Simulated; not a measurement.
Entries from a set of simulations; values are calculated unless marked as measured.

```
! title: Hf2Nb in the C11b ordering: lattice stability ahead of a resistivity run
! method: DFT PBE, scalar-relativistic, plane waves, PAW
! program: unnamed code
! settings of one run: cutoff 420 eV, 6×6×6 k-mesh, Methfessel-Paxton occupations, smearing width 0.2 eV, 2×2×2 q-mesh
! cost: 7 runs, 3.8 min in all on 4 threads of AMD EPYC 7R13 (Zen 3), shared host (the runs of this entry)
! notes: The structure was built from a prototype and need not be the compound’s stable phase. The program’s warnings: vibrations at or below zero. No spin–orbit coupling, which matters for Hf. The structure is a hand-built model. The structure was built by hand as an ordered model, and its stability against other phases was not tested.
! phonon run of the rows without a label of their own: PBE, q 2×2×2, k 6×6×6
! softest mode on the q mesh: -100 cm⁻¹ at q = (0.5, 0.5, 0)
! highest frequency, solved or plainly interpolated: 156 cm⁻¹
CELL_PARAMETERS angstrom
3.48440 0.00000 0.00000
0.00000 3.48440 0.00000
1.74220 1.74220 5.16029
ATOMIC_POSITIONS crystal
Nb 0.00000 0.00000 0.00000
Hf 0.65444 0.65444 0.69111
Hf 0.34556 0.34556 0.30889
```

[Logs are printed without paths, hosts, clocks, repeated set-up lines and the standing remarks that a program may print on its own settings, such as how far it seeks lower states.]

[Hosts, paths, dates, database ids (printed as entryN), source tags and the programs' standing remarks are cut or masked in the printed files.]
